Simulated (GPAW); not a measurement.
## Screening of a field by Nb2CS2 MXene monolayer

Aim: the dipole that a field along the normal induces in Nb2CS2 MXene monolayer.

Method: GPAW, PAW setups; layer in a repeated cell with vacuum, relaxation of atoms and in-plane cell, in the first sound run; inputs show where later runs differ, in GPAW 26.7.0.

## 1. The structure

The cell holds 5 atoms: 2 S, 2 Nb and 1 C. Cell: a = 3.151 Å, b = 3.151 Å, c = 21.992 Å, α = 90.0°, β = 90.0°, γ = 120.0°. Vacuum lies along c.

## 2. Relaxing the atoms

The atoms are relaxed first, since the surface dipole, and with it the work function, follows the positions of the outer layers.

Input file run.py:

```python
import json
import numpy as np
from ase import Atoms
from ase.filters import FrechetCellFilter
from ase.optimize import BFGS
from gpaw import GPAW, PW

slab = Atoms(
    ['S', 'Nb', 'C', 'Nb', 'S'],
    positions=[
        [-0.00000, 1.81899, 8.00000],
        [1.57529, 0.90949, 9.75270],
        [0.00000, 0.00000, 10.99584],
        [-0.00000, 1.81899, 12.23897],
        [1.57529, 0.90949, 13.99167]],
    cell=[[3.15058, 0.0, 0.0], [-1.57529, 2.72848, 0.0], [0.0, 0.0, 21.9917]],
    pbc=[True, True, True])

slab.calc = GPAW(mode=PW(600), xc='PBE', kpts={'size': (12, 12, 1), 'gamma': True},
                 occupations={'name': 'fermi-dirac', 'width': 0.05}, nbands='160%',
                 convergence={'density': 1e-05}, maxiter=200,
                 symmetry={'tolerance': 1e-3}, txt='slab.txt')
result = {}
# The in-plane cell is free; stress needs a cell that repeats along all three vectors
path = []
opt = BFGS(FrechetCellFilter(slab, mask=[1, 1, 0, 0, 0, 1]), maxstep=0.2)
opt.attach(lambda: path.append((slab.get_potential_energy(), slab.positions.tolist(), slab.get_forces().tolist())))
result['relaxed'] = bool(opt.run(fmax=0.02, steps=45))
result['path'] = path
result['cell'] = slab.cell.tolist()
print('in-plane lattice', slab.cell.cellpar().round(4)[[0, 1, 5]])
energy = slab.get_potential_energy()
fermi = slab.calc.get_fermi_level()
v = slab.calc.get_electrostatic_potential().mean((0, 1)) - fermi
n = slab.calc.get_pseudo_density().mean((0, 1))
L = slab.cell[2, 2]
z = np.arange(len(v)) * L / len(v)
low, high = slab.positions[:, 2].min(), slab.positions[:, 2].max()
below, above = np.interp([low - 5.8, high + 5.8], z, v)
slopes = [np.interp(x, z, np.gradient(v, z)) for x in (low - 5.8, high + 5.8)]
eps = np.array([[slab.calc.get_eigenvalues(k, s) for k in range(len(slab.calc.get_ibz_k_points()))]
                for s in range(slab.calc.get_number_of_spins())]) - fermi
top, bottom = eps[eps < 0].max(), eps[eps > 0].min()
dipole = slab.get_dipole_moment()[2]
print(f'energy {energy:.4f} eV, Fermi level {fermi:.4f} eV, dipole {dipole:.5f} e A')
print(f'potential 5.8 A off the faces, from the Fermi level: lower {below:.4f} eV, upper {above:.4f} eV')
print(f'slope of the potential there: lower {slopes[0]:.5f}, upper {slopes[1]:.5f} eV/A')
print(f'nearest levels on the mesh: {top:.4f} and {bottom:.4f} eV')
print('magnetic moment', round(slab.get_magnetic_moment(), 3))
result.update(energy=energy, fermi=fermi, dipole=dipole, below=below, above=above, slopes=slopes, edges=[top, bottom],
              z=z.tolist(), v=v.tolist(), n=n.tolist(), positions=slab.positions.tolist(),
              forces=slab.get_forces(apply_constraint=False).tolist(), moments=slab.get_magnetic_moments().tolist())
json.dump(result, open('result.json', 'w'))
```

Run with:

```bash
$ OMP_NUM_THREADS=1 OPENBLAS_NUM_THREADS=1 python run.py
```

Output:

```text
Step          Energy          fmax
BFGS:    0      -42.434336        0.946785
BFGS:    1      -42.478402        0.869515
BFGS:    2      -42.631506        1.012688
BFGS:    3      -42.682420        1.017129
BFGS:    4      -42.729219        0.546152
BFGS:    5      -42.738490        0.184923
BFGS:    6      -42.741194        0.139484
BFGS:    7      -42.742346        0.119726
BFGS:    8      -42.743301        0.057220
BFGS:    9      -42.743520        0.018484
in-plane lattice [  3.2774   3.2774 120.    ]
energy -42.7345 eV, Fermi level 0.1099 eV, dipole -0.00043 e A
potential 5.8 A off the faces, from the Fermi level: lower 5.5683 eV, upper 5.5702 eV
slope of the potential there: lower -0.00041, upper -0.00039 eV/A
nearest levels on the mesh: -0.0667 and 0.0229 eV
magnetic moment 0.0
```

Run time: 22 min. Hardware: 1 thread of Arm Neoverse N1, shared host; peak memory 0.45 GiB.

Numbers from this step:

```
dipole along the normal                    : -4.34e-4 e·Å
levels nearest the Fermi level on the mesh : -0.06665, 0.02287 eV from the Fermi level
```

The electrostatic potential energy of an electron (without an applied field's), less the Fermi level, planar mean oscillates, so the rows of the table below give means over windows of 1.67 Å about each position, cut where the curve ends. Its maxima inside the range that stand out by 2 % of the span (Å: eV): 8.9: -5.02, 10.6: -8.65, 11.4: -8.65, 13.1: -5.02. Its minima: 8.2: -17.4, 9.8: -21.5, 11.0: -11.9, 12.2: -21.5, 13.8: -17.4.

Electrostatic potential energy of an electron (without an applied field's), less the Fermi level, planar mean against z; means over each step:

z (Å), electrostatic potential energy of an electron (without an applied field's), less the Fermi level, planar mean (eV) and a bar from the least value:
```
     0.83        5.6 ##############################
     2.50        5.6 ##############################
     4.17        5.6 ##############################
     5.84        5.5 ##############################
     7.51       -3.6 ###############
     9.18      -12.5 #
    10.86      -11.0 ####
    12.52      -13.3 
    14.20       -6.3 ###########
    15.86        5.4 ##############################
    17.54        5.6 ##############################
    19.20        5.6 ##############################
    20.88        5.6 ##############################
```

Table of pseudo valence density, planar mean by z:

z (Å), pseudo valence density, planar mean (e/Å³) and a bar:
```
      5.0       0.00 
      5.5       0.00 
      6.0       0.00 
      6.5       0.01 
      7.0       0.07 ##
      7.5       0.26 #######
      8.0       0.38 ##########
      8.5       0.46 ############
      9.0       0.43 ###########
      9.5       0.91 ########################
     10.0       1.13 ##############################
     10.5       0.58 ###############
     11.0       0.54 ##############
     11.5       0.58 ###############
     12.0       1.14 ##############################
     12.5       0.90 ########################
     13.0       0.43 ###########
     13.5       0.46 ############
     14.0       0.38 ##########
     14.5       0.25 #######
     15.0       0.07 ##
     15.5       0.01 
     16.0       0.00 
     16.5       0.00 
     17.0       0.00
```

The relaxation lowered the energy of the cell by 0.308 eV (energies extrapolated to zero smearing; the optimiser's log prints free energies). The largest force left on a free atom is 0.018 eV/Å.

## 3. Plane waves, PBE

The work function is the vacuum plateau of the electrostatic potential less the Fermi level; a dipole layer lets the two faces have plateaus of their own.

This step: GPAW, PAW setups; slab in vacuum (GPAW 26.7.0).

The cell differs from the one that the last finished run ended in (c 21.992 → 21.655 Å).

Edit run.py of step 2 so:

```diff
@@ -3,4 +3,2 @@
 from ase import Atoms
-from ase.filters import FrechetCellFilter
-from ase.optimize import BFGS
 from gpaw import GPAW, PW
@@ -10,23 +8,16 @@
     positions=[
-        [-0.00000, 1.81899, 8.00000],
-        [1.57529, 0.90949, 9.75270],
-        [0.00000, 0.00000, 10.99584],
-        [-0.00000, 1.81899, 12.23897],
-        [1.57529, 0.90949, 13.99167]],
-    cell=[[3.15058, 0.0, 0.0], [-1.57529, 2.72848, 0.0], [0.0, 0.0, 21.9917]],
-    pbc=[True, True, True])
+        [-0.00000, 1.89223, 8.00000],
+        [1.63872, 0.94611, 9.63652],
+        [0.00000, 0.00000, 10.82744],
+        [-0.00000, 1.89223, 12.01835],
+        [1.63872, 0.94611, 13.65487]],
+    cell=[[3.27744, -0.0, 0.0], [-1.63872, 2.83835, 0.0], [0.0, 0.0, 21.6549]],
+    pbc=[True, True, False])
 
-slab.calc = GPAW(mode=PW(600), xc='PBE', kpts={'size': (12, 12, 1), 'gamma': True},
+slab.calc = GPAW(mode=PW(500), xc='PBE', kpts={'size': (12, 12, 1), 'gamma': True},
                  occupations={'name': 'fermi-dirac', 'width': 0.05}, nbands='160%',
                  convergence={'density': 1e-05}, maxiter=200,
+                 poissonsolver={'dipolelayer': 'xy'},
                  symmetry={'tolerance': 1e-3}, txt='slab.txt')
 result = {}
-# The in-plane cell is free; stress needs a cell that repeats along all three vectors
-path = []
-opt = BFGS(FrechetCellFilter(slab, mask=[1, 1, 0, 0, 0, 1]), maxstep=0.2)
-opt.attach(lambda: path.append((slab.get_potential_energy(), slab.positions.tolist(), slab.get_forces().tolist())))
-result['relaxed'] = bool(opt.run(fmax=0.02, steps=45))
-result['path'] = path
-result['cell'] = slab.cell.tolist()
-print('in-plane lattice', slab.cell.cellpar().round(4)[[0, 1, 5]])
 energy = slab.get_potential_energy()
```

Output:

```text
energy -42.7163 eV, Fermi level 0.1977 eV, dipole -0.00045 e A
potential 5.8 A off the faces, from the Fermi level: lower 5.5656 eV, upper 5.5744 eV
slope of the potential there: lower 0.00004, upper -0.00004 eV/A
nearest levels on the mesh: -0.0667 and 0.0229 eV
magnetic moment 0.0
```

Wall time 2.2 min (1 thread); peak memory 0.26 GiB.

This step gave:

- dipole along the normal: -4.48e-4 e·Å
- levels nearest the Fermi level on the mesh: -0.06667, 0.02287 eV from the Fermi level
- upper work function: 5.574 eV
- lower work function: 5.566 eV

The electrostatic potential energy of an electron (without an applied field's), less the Fermi level, planar mean oscillates, so the rows of the table below give means over windows of 1.74 Å about each position, cut where the curve ends. Its maxima inside the range that stand out by 2 % of the span (Å: eV): 8.7: -5.02, 10.4: -8.58, 11.2: -8.58, 13.0: -5.01. Its minima: 8.0: -17.4, 9.7: -21.6, 10.8: -11.9, 12.0: -21.5, 13.6: -17.4.

Table of electrostatic potential energy of an electron (without an applied field's), less the Fermi level, planar mean by z; means over each step:

| z (Å) | electrostatic potential energy of an electron (without an applied field's), less the Fermi level, planar mean (eV) |
| --- | --- |
| 0.87 | 5.57 |
| 2.61 | 5.57 |
| 4.35 | 5.56 |
| 6.09 | 5.25 |
| 7.83 | -7.25 |
| 9.57 | -13.7 |
| 11.31 | -13.3 |
| 13.05 | -11.4 |
| 14.79 | 2.10 |
| 16.53 | 5.56 |
| 18.27 | 5.57 |
| 20.01 | 5.57 |

The pseudo valence density, planar mean by z:

| z (Å) | pseudo valence density, planar mean (e/Å³) |
| --- | --- |
| 4 | 9.2e-6 |
| 5 | 2.0e-4 |
| 6 | 0.00462 |
| 7 | 0.113 |
| 8 | 0.385 |
| 9 | 0.501 |
| 10 | 0.875 |
| 11 | 0.545 |
| 12 | 1.29 |
| 13 | 0.433 |
| 14 | 0.380 |
| 15 | 0.0398 |
| 16 | 0.00159 |
| 17 | 6.9e-5 |

The potential is flat to 3.6e-5 eV/Å where it is read, so the vacuum is wide enough.

## 4. Field on

A uniform field along the normal polarises the slab; the atoms stay fixed, so this is the electronic response alone.

Edit run.py of step 3 so:

```diff
@@ -4,2 +4,3 @@
 from gpaw import GPAW, PW
+from gpaw.external import ConstantElectricField
 
@@ -20,2 +21,3 @@
                  poissonsolver={'dipolelayer': 'xy'},
+                 external=ConstantElectricField(-0.2, [0, 0, 1]),
                  symmetry={'tolerance': 1e-3}, txt='slab.txt')
```

Output:

```text
energy -42.7241 eV, Fermi level 0.1964 eV, dipole -0.07742 e A
potential 5.8 A off the faces, from the Fermi level: lower 4.8191 eV, upper 6.3250 eV
slope of the potential there: lower 0.00004, upper -0.00003 eV/A
nearest levels on the mesh: -0.0666 and 0.0229 eV
magnetic moment 0.0
```

Run time: 8.7 min. Hardware: 1 thread; peak memory 0.57 GiB.

Numbers from this step:

```
dipole along the normal                                         : -0.07742 e·Å
levels nearest the Fermi level on the mesh                      : -0.06659, 0.02288 eV from the Fermi level
potential below the slab, the applied field's own ramp left out : 4.819 eV from the Fermi level
potential above the slab, the applied field's own ramp left out : 6.325 eV from the Fermi level
```

The electrostatic potential energy of an electron (without an applied field's), less the Fermi level, planar mean oscillates, so the rows of the table below give means over windows of 1.74 Å about each position, cut where the curve ends. Its maxima inside the range that stand out by 2 % of the span (Å: eV): 8.7: -5.43, 10.4: -8.65, 11.2: -8.50, 13.0: -4.61. Its minima: 8.0: -18.0, 9.7: -21.8, 10.8: -11.9, 12.0: -21.3, 13.6: -16.9.

Electrostatic potential energy of an electron (without an applied field's), less the Fermi level, planar mean against z; means over each step:

| z (Å) | electrostatic potential energy of an electron (without an applied field's), less the Fermi level, planar mean (eV) |
| --- | --- |
| 0.87 | 4.90 |
| 2.61 | 4.82 |
| 4.35 | 4.82 |
| 6.09 | 4.51 |
| 7.83 | -7.82 |
| 9.57 | -13.9 |
| 11.31 | -13.2 |
| 13.05 | -11.0 |
| 14.79 | 2.79 |
| 16.53 | 6.31 |
| 18.27 | 6.32 |
| 20.01 | 6.33 |

The dipole is now -0.0774 e Å, against -4.5e-4 in the run without a field.

## 5. In a field

Edit run.py of step 4 so:

```diff
@@ -21,3 +21,3 @@
                  poissonsolver={'dipolelayer': 'xy'},
-                 external=ConstantElectricField(-0.2, [0, 0, 1]),
+                 external=ConstantElectricField(-0.1, [0, 0, 1]),
                  symmetry={'tolerance': 1e-3}, txt='slab.txt')
```

Output:

```text
energy -42.7183 eV, Fermi level 0.1974 eV, dipole -0.03871 e A
potential 5.8 A off the faces, from the Fermi level: lower 5.1940 eV, upper 5.9470 eV
slope of the potential there: lower 0.00004, upper -0.00003 eV/A
nearest levels on the mesh: -0.0667 and 0.0229 eV
magnetic moment 0.0
```

Run time: 8.6 min. Hardware: 1 thread; peak memory 0.57 GiB.

This step gave:

- dipole along the normal: -0.03871 e·Å
- levels nearest the Fermi level on the mesh: -0.06666, 0.02287 eV from the Fermi level
- potential below the slab, the applied field's own ramp left out: 5.194 eV from the Fermi level
- potential above the slab, the applied field's own ramp left out: 5.947 eV from the Fermi level

The electrostatic potential energy of an electron (without an applied field's), less the Fermi level, planar mean oscillates, so the rows of the table below give means over windows of 1.74 Å about each position, cut where the curve ends. Its maxima inside the range that stand out by 2 % of the span (Å: eV): 8.7: -5.22, 10.4: -8.61, 11.2: -8.54, 13.0: -4.81. Its minima: 8.0: -17.7, 9.7: -21.7, 10.8: -11.9, 12.0: -21.4, 13.6: -17.1.

Electrostatic potential energy of an electron (without an applied field's), less the Fermi level, planar mean against z; means over each step:

z (Å), electrostatic potential energy of an electron (without an applied field's), less the Fermi level, planar mean (eV) and a bar from the least value:
```
     0.87        5.2 #############################
     2.61        5.2 #############################
     4.35        5.2 #############################
     6.09        4.9 ############################
     7.83       -7.5 ##########
     9.57      -13.8 
    11.31      -13.3 #
    13.05      -11.2 ####
    14.79        2.4 #########################
    16.53        5.9 ##############################
    18.27        5.9 ##############################
    20.01        5.9 ##############################
```

The dipole is now -0.0387 e Å, against -4.5e-4 in the run without a field.

## 6. Field on

Edit run.py of step 5 so:

```diff
@@ -21,3 +21,3 @@
                  poissonsolver={'dipolelayer': 'xy'},
-                 external=ConstantElectricField(-0.1, [0, 0, 1]),
+                 external=ConstantElectricField(-0.05, [0, 0, 1]),
                  symmetry={'tolerance': 1e-3}, txt='slab.txt')
```

Output:

```text
energy -42.7168 eV, Fermi level 0.1976 eV, dipole -0.01934 e A
potential 5.8 A off the faces, from the Fermi level: lower 5.3820 eV, upper 5.7583 eV
slope of the potential there: lower 0.00003, upper -0.00003 eV/A
nearest levels on the mesh: -0.0666 and 0.0229 eV
magnetic moment 0.0
```

Elapsed: 8.2 min, on 1 thread; peak memory 0.56 GiB.

The electrostatic potential energy of an electron (without an applied field's), less the Fermi level, planar mean oscillates, so the rows of the table below give means over windows of 1.74 Å about each position, cut where the curve ends. Its maxima inside the range that stand out by 2 % of the span (Å: eV): 8.7: -5.12, 10.4: -8.59, 11.2: -8.56, 13.0: -4.91. Its minima: 8.0: -17.6, 9.7: -21.6, 10.8: -11.9, 12.0: -21.5, 13.6: -17.3.

Table of electrostatic potential energy of an electron (without an applied field's), less the Fermi level, planar mean by z; means over each step:

| z (Å) | electrostatic potential energy of an electron (without an applied field's), less the Fermi level, planar mean (eV) |
| --- | --- |
| 0.87 | 5.40 |
| 2.61 | 5.38 |
| 4.35 | 5.38 |
| 6.09 | 5.07 |
| 7.83 | -7.39 |
| 9.57 | -13.7 |
| 11.31 | -13.3 |
| 13.05 | -11.3 |
| 14.79 | 2.27 |
| 16.53 | 5.74 |
| 18.27 | 5.76 |
| 20.01 | 5.76 |

## 7. In a field

Edit run.py of step 6 so:

```diff
@@ -21,3 +21,3 @@
                  poissonsolver={'dipolelayer': 'xy'},
-                 external=ConstantElectricField(-0.05, [0, 0, 1]),
+                 external=ConstantElectricField(0.05, [0, 0, 1]),
                  symmetry={'tolerance': 1e-3}, txt='slab.txt')
```

Output:

```text
energy -42.7168 eV, Fermi level 0.1976 eV, dipole 0.01934 e A
potential 5.8 A off the faces, from the Fermi level: lower 5.7583 eV, upper 5.3820 eV
slope of the potential there: lower 0.00003, upper -0.00003 eV/A
nearest levels on the mesh: -0.0666 and 0.0229 eV
magnetic moment 0.0
```

Wall time 8.1 min (1 thread); peak memory 0.57 GiB.

The electrostatic potential energy of an electron (without an applied field's), less the Fermi level, planar mean oscillates, so the rows of the table below give means over windows of 1.74 Å about each position, cut where the curve ends. Its maxima inside the range that stand out by 2 % of the span (Å: eV): 8.7: -4.91, 10.4: -8.56, 11.2: -8.59, 13.0: -5.12. Its minima: 8.0: -17.3, 9.7: -21.5, 10.8: -11.9, 12.0: -21.6, 13.6: -17.6.

The electrostatic potential energy of an electron (without an applied field's), less the Fermi level, planar mean by z; means over each step:

| z (Å) | electrostatic potential energy of an electron (without an applied field's), less the Fermi level, planar mean (eV) |
| --- | --- |
| 0.87 | 5.74 |
| 2.61 | 5.76 |
| 4.35 | 5.76 |
| 6.09 | 5.43 |
| 7.83 | -7.11 |
| 9.57 | -13.6 |
| 11.31 | -13.4 |
| 13.05 | -11.6 |
| 14.79 | 1.92 |
| 16.53 | 5.37 |
| 18.27 | 5.38 |
| 20.01 | 5.38 |

## 8. In a field

Edit run.py of step 7 so:

```diff
@@ -21,3 +21,3 @@
                  poissonsolver={'dipolelayer': 'xy'},
-                 external=ConstantElectricField(0.05, [0, 0, 1]),
+                 external=ConstantElectricField(0.1, [0, 0, 1]),
                  symmetry={'tolerance': 1e-3}, txt='slab.txt')
```

Output:

```text
energy -42.7183 eV, Fermi level 0.1974 eV, dipole 0.03871 e A
potential 5.8 A off the faces, from the Fermi level: lower 5.9470 eV, upper 5.1940 eV
slope of the potential there: lower 0.00003, upper -0.00004 eV/A
nearest levels on the mesh: -0.0667 and 0.0229 eV
magnetic moment 0.0
```

The job ended after 8.6 min (1 thread; peak memory 0.57 GiB).

The dipole is now 0.0387 e Å, against -4.5e-4 in the run without a field.

## 9. Field on

Edit run.py of step 8 so:

```diff
@@ -21,3 +21,3 @@
                  poissonsolver={'dipolelayer': 'xy'},
-                 external=ConstantElectricField(0.1, [0, 0, 1]),
+                 external=ConstantElectricField(0.2, [0, 0, 1]),
                  symmetry={'tolerance': 1e-3}, txt='slab.txt')
```

Output:

```text
energy -42.7241 eV, Fermi level 0.1964 eV, dipole 0.07742 e A
potential 5.8 A off the faces, from the Fermi level: lower 6.3250 eV, upper 4.8191 eV
slope of the potential there: lower 0.00003, upper -0.00004 eV/A
nearest levels on the mesh: -0.0666 and 0.0229 eV
magnetic moment 0.0
```

Elapsed: 8.6 min, on 1 thread; peak memory 0.57 GiB.

The dipole is now 0.0774 e Å, against -4.5e-4 in the run without a field.

(Part 1 of 2 ends here.)

[Logs are printed without paths, hosts, clocks, repeated set-up lines and the standing remarks that a program may print on its own settings, such as how far it seeks lower states.]

[Hosts, paths, dates, database ids (printed as entryN), source tags and the programs' standing remarks are cut or masked in the printed files.]
